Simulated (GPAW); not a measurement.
# Work function of 1T-SbSeBr monolayer at several levels, part 2 of 2

Aim: the work function of both faces of 1T-SbSeBr monolayer, and its spread over functionals and bases. Where a layer proves gapped, the work function hangs on where the smearing puts the Fermi level, and the band edges take its place.

GPAW 26.7.0; GPAW, PAW setups; layer in a repeated cell with vacuum, relaxation of atoms and in-plane cell (the session's first sound run).

So far, upper work function (eV): step 3 (plane waves, PBE) 5.11; step 4 (OptPBE vdW: xc = "optPBE-vdW", GPAW, PAW setups, GPAW) 5.30; step 5 (self-consistent run: xc = "revPBE") 4.99; step 6 (self-consistent run: xc = "RPBE") 4.98; step 7 (self-consistent run: xc = "vdW-DF2", GPAW, PAW setups, GPAW) 5.46.

**8. Self-consistent run: xc = "LDA"**

The same geometry under LDA, to see how far the functional moves the levels against the vacuum.

Input file run.py:

```python
import json
import numpy as np
from ase import Atoms
from gpaw import GPAW, PW

slab = Atoms(
    ['Br', 'Sb', 'Se'],
    positions=[
        [2.03688, 1.17599, 8.00000],
        [0.00000, 0.00000, 9.88844],
        [-0.00000, 2.35198, 11.41798]],
    cell=[[4.07376, 0.0, 0.0], [-2.03688, 3.52797, 0.0], [0.0, 0.0, 19.418]],
    pbc=[True, True, False])

slab.calc = GPAW(mode=PW(400), xc='LDA', kpts={'size': (9, 9, 1), 'gamma': True},
                 occupations={'name': 'fermi-dirac', 'width': 0.05}, nbands='160%',
                 convergence={'density': 1e-05}, maxiter=200,
                 poissonsolver={'dipolelayer': 'xy'},
                 symmetry={'tolerance': 1e-3}, txt='slab.txt')
result = {}
energy = slab.get_potential_energy()
fermi = slab.calc.get_fermi_level()
v = slab.calc.get_electrostatic_potential().mean((0, 1)) - fermi
n = slab.calc.get_pseudo_density().mean((0, 1))
L = slab.cell[2, 2]
z = np.arange(len(v)) * L / len(v)
low, high = slab.positions[:, 2].min(), slab.positions[:, 2].max()
below, above = np.interp([low - 5.8, high + 5.8], z, v)
slopes = [np.interp(x, z, np.gradient(v, z)) for x in (low - 5.8, high + 5.8)]
eps = np.array([[slab.calc.get_eigenvalues(k, s) for k in range(len(slab.calc.get_ibz_k_points()))]
                for s in range(slab.calc.get_number_of_spins())]) - fermi
top, bottom = eps[eps < 0].max(), eps[eps > 0].min()
dipole = slab.get_dipole_moment()[2]
print(f'energy {energy:.4f} eV, Fermi level {fermi:.4f} eV, dipole {dipole:.5f} e A')
print(f'potential 5.8 A off the faces, from the Fermi level: lower {below:.4f} eV, upper {above:.4f} eV')
print(f'slope of the potential there: lower {slopes[0]:.5f}, upper {slopes[1]:.5f} eV/A')
print(f'nearest levels on the mesh: {top:.4f} and {bottom:.4f} eV')
print('magnetic moment', round(slab.get_magnetic_moment(), 3))
result.update(energy=energy, fermi=fermi, dipole=dipole, below=below, above=above, slopes=slopes, edges=[top, bottom],
              z=z.tolist(), v=v.tolist(), n=n.tolist(), positions=slab.positions.tolist(),
              forces=slab.get_forces(apply_constraint=False).tolist(), moments=slab.get_magnetic_moments().tolist())
json.dump(result, open('result.json', 'w'))
```

The run is started by

```
$ OMP_NUM_THREADS=1 OPENBLAS_NUM_THREADS=1 python run.py
```

The job ended after 27 s (1 thread of Arm Neoverse V1, shared host; peak memory 0.21 GiB).

Numbers from this step:

```yaml
dipole_along_the_normal: 0.03887 e·Å
levels_nearest_the_fermi_level_on_the_mesh: -0.5909, 0.4924 eV from the Fermi level
upper_work_function: 5.409 eV
lower_work_function: 5.896 eV
upper_ionisation_energy: 6.000 eV
```

Electrostatic potential energy of an electron (without an applied field's), less the Fermi level, planar mean against z:

z (Å), electrostatic potential energy of an electron (without an applied field's), less the Fermi level, planar mean (eV) and a bar from the least value:
```
      0.0        5.7 ##############################
      0.5        5.9 ##############################
      1.0        5.9 ##############################
      1.5        5.9 ##############################
      2.0        5.9 ##############################
      2.5        5.9 ##############################
      3.0        5.9 ##############################
      3.5        5.9 ##############################
      4.0        5.9 ##############################
      4.5        5.9 ##############################
      5.0        5.9 ##############################
      5.5        5.9 ##############################
      6.0        5.8 ##############################
      6.5        5.6 #############################
      7.0        4.3 ###########################
      7.5       -1.3 ###################
      8.0       -9.1 #######
      8.5       -2.8 #################
      9.0       -0.8 ####################
      9.5       -8.4 ########
     10.0      -13.4 
     10.5       -5.6 ############
     11.0       -6.5 ###########
     11.5      -11.5 ###
     12.0       -0.8 ####################
     12.5        3.9 ###########################
     13.0        5.1 #############################
     13.5        5.3 #############################
     14.0        5.4 #############################
     14.5        5.4 #############################
     15.0        5.4 #############################
     15.5        5.4 #############################
     16.0        5.4 #############################
     16.5        5.4 #############################
     17.0        5.4 #############################
     17.5        5.4 #############################
     18.0        5.4 #############################
     18.5        5.4 #############################
     19.0        5.4 #############################
```

The highest filled level lies 0.591 eV under the Fermi level, so the ionisation energy from the upper face is 5.409 + 0.591 = 6.000 eV, against 5.751 eV in the base run.

**9. Real-space grid: mode = "fd"**

A real-space grid is a second complete basis, so it checks the plane-wave result.

run.py: that of step 8 with these lines changed.

```diff
@@ -3,3 +3,3 @@
 from ase import Atoms
-from gpaw import GPAW, PW
+from gpaw import GPAW
 
@@ -14,3 +14,3 @@
 
-slab.calc = GPAW(mode=PW(400), xc='LDA', kpts={'size': (9, 9, 1), 'gamma': True},
+slab.calc = GPAW(mode='fd', h=0.18, xc='PBE', kpts={'size': (9, 9, 1), 'gamma': True},
                  occupations={'name': 'fermi-dirac', 'width': 0.05}, nbands='160%',
```

It took 97 s on 1 thread; peak memory 0.51 GiB.

This step gave:

* levels nearest the Fermi level on the mesh: -0.6429, 0.5436 eV from the Fermi level
* upper work function: 5.106 eV
* lower work function: 5.594 eV
* upper ionisation energy: 5.748 eV

The highest filled level lies 0.643 eV under the Fermi level, so the ionisation energy from the upper face is 5.106 + 0.643 = 5.748 eV, against 5.751 eV in the base run.

**10. Atomic orbitals: mode = "lcao"**

Atom-centred orbitals end a few angstrom from the surface, which tests how much the density's tail matters.

run.py: that of step 9 with these lines changed.

```diff
@@ -14,4 +14,4 @@
 
-slab.calc = GPAW(mode='fd', h=0.18, xc='PBE', kpts={'size': (9, 9, 1), 'gamma': True},
-                 occupations={'name': 'fermi-dirac', 'width': 0.05}, nbands='160%',
+slab.calc = GPAW(mode='lcao', basis='dzp', h=0.18, xc='PBE', kpts={'size': (9, 9, 1), 'gamma': True},
+                 occupations={'name': 'fermi-dirac', 'width': 0.05}, nbands='120%',
                  convergence={'density': 1e-05}, maxiter=200,
```

The job ended after 20 s (1 thread; peak memory 0.28 GiB).

This step gave:

| Item | Value |
| --- | --- |
| dipole along the normal | 0.03439 e·Å |
| levels nearest the Fermi level on the mesh | -0.6609, 0.5575 eV from the Fermi level |
| upper work function | 4.915 eV |
| lower work function | 5.347 eV |
| upper ionisation energy | 5.576 eV |

Table of electrostatic potential energy of an electron (without an applied field's), less the Fermi level, planar mean by z:

z (Å), electrostatic potential energy of an electron (without an applied field's), less the Fermi level, planar mean (eV) and a bar from the least value:
```
      0.0        5.1 ##############################
      0.5        5.3 ##############################
      1.0        5.3 ##############################
      1.5        5.3 ##############################
      2.0        5.3 ##############################
      2.5        5.3 ##############################
      3.0        5.3 ##############################
      3.5        5.3 ##############################
      4.0        5.3 ##############################
      4.5        5.3 ##############################
      5.0        5.3 ##############################
      5.5        5.3 ##############################
      6.0        5.3 ##############################
      6.5        5.1 ##############################
      7.0        3.9 ############################
      7.5       -1.6 ###################
      8.0       -9.6 #######
      8.5       -3.3 #################
      9.0       -1.3 ####################
      9.5       -9.0 ########
     10.0      -14.1 
     10.5       -6.2 ############
     11.0       -7.1 ###########
     11.5      -12.1 ###
     12.0       -1.2 ####################
     12.5        3.6 ###########################
     13.0        4.7 #############################
     13.5        4.9 #############################
     14.0        4.9 #############################
     14.5        4.9 #############################
     15.0        4.9 #############################
     15.5        4.9 #############################
     16.0        4.9 #############################
     16.5        4.9 #############################
     17.0        4.9 #############################
     17.5        4.9 #############################
     18.0        4.9 #############################
     18.5        4.9 #############################
     19.0        4.9 #############################
```

The highest filled level lies 0.661 eV under the Fermi level, so the ionisation energy from the upper face is 4.915 + 0.661 = 5.576 eV, against 5.751 eV in the base run.

**11. All levels side by side**

Times are for 1 thread of Arm Neoverse V1, shared host. Results by setting:

| no. | run | upper ionisation energy (eV) | time | memory (GiB) |
| --- | --- | --- | --- | --- |
| 1 | pw | 5.751 | 26 s | 0.22 |
| 2 | optPBE vdW | 5.969 | 37 s | 0.4 |
| 3 | revPBE | 5.660 | 26 s | 0.22 |
| 4 | RPBE | 5.662 | 26 s | 0.22 |
| 5 | vdW DF2 | 6.125 | 38 s | 0.4 |
| 6 | LDA | 6.000 | 27 s | 0.21 |
| 7 | fd | 5.748 | 97 s | 0.51 |
| 8 | lcao | 5.576 | 20 s | 0.28 |

**12. Side by side**

Results and costs are gathered.

This step: comparison of work functions, dipole and cost (GPAW 26.7.0).

Ladder, by row:

| step | code | work function, upper (eV) | work function, lower (eV) | dipole (e Å) | wall time (s) | peak memory (GiB) | threads |
| --- | --- | --- | --- | --- | --- | --- | --- |
| pw | GPAW | 5.107 | 5.594 | 0.03882 | 25.89 | 0.22 | 1 |
| optPBE-vdW | GPAW | 5.301 | 5.791 | 0.03902 | 36.55 | 0.4 | 1 |
| revPBE | GPAW | 4.989 | 5.479 | 0.03903 | 25.85 | 0.22 | 1 |
| RPBE | GPAW | 4.985 | 5.477 | 0.03927 | 26.07 | 0.22 | 1 |
| vdW-DF2 | GPAW | 5.462 | 5.963 | 0.03993 | 38.44 | 0.4 | 1 |
| LDA | GPAW | 5.409 | 5.896 | 0.03886 | 26.81 | 0.21 | 1 |
| fd | GPAW | 5.106 | 5.594 | 0.03887 | 97.25 | 0.51 | 1 |
| lcao | GPAW | 4.915 | 5.347 | 0.03439 | 19.97 | 0.28 | 1 |

**13. What came out**

| Quantity | Value |
| --- | --- |
| work function, upper and lower face (Fermi level placed in the gap by the smearing) | 5.107 and 5.594 eV |
| ionisation energy from the upper face (highest filled level on the mesh) | 5.75 eV |
| electron affinity from the upper face (lowest empty Kohn-Sham level on the mesh) | 4.56 eV |
| dipole along the normal | 0.0388 e Å |

With plane waves and PBE the ionisation energy from the upper face is 5.75 eV and the Kohn-Sham electron affinity 4.56 eV. The two faces differ by 0.49 eV, the step that the slab's dipole makes (e p/(ε0 A) gives 0.49 eV), so the dipole layer is needed. The levels nearest the Fermi level on the mesh lie 1.19 eV apart, so the slab is gapped there: the smearing puts the Fermi level inside the gap, and from either face the ionisation energy is the work function plus 0.64 eV. Both are Kohn-Sham levels on the mesh, and semilocal gaps are too small, so the affinity tends to come out too large and the ionisation energy too small. Work functions of a gapped slab move with the place of the Fermi level in the gap; over the runs without a planted fault the highest filled level on the mesh lies 5.58 (lcao) to 6.12 eV (vdW-DF2) under the upper vacuum level. With elements this heavy, spin-orbit coupling can move band edges by tenths of an eV. The relaxation of atoms and cell ran in a fully periodic cell without the dipole layer, so the atoms of this polar layer felt a small spurious field. The layer's cell and atoms come from the relaxation; spin-orbit coupling and temperature are left out.

[Logs are printed without paths, hosts, clocks, repeated set-up lines and the standing remarks that a program may print on its own settings, such as how far it seeks lower states.]

[Hosts, paths, dates, database ids (printed as entryN), source tags and the programs' standing remarks are cut or masked in the printed files.]
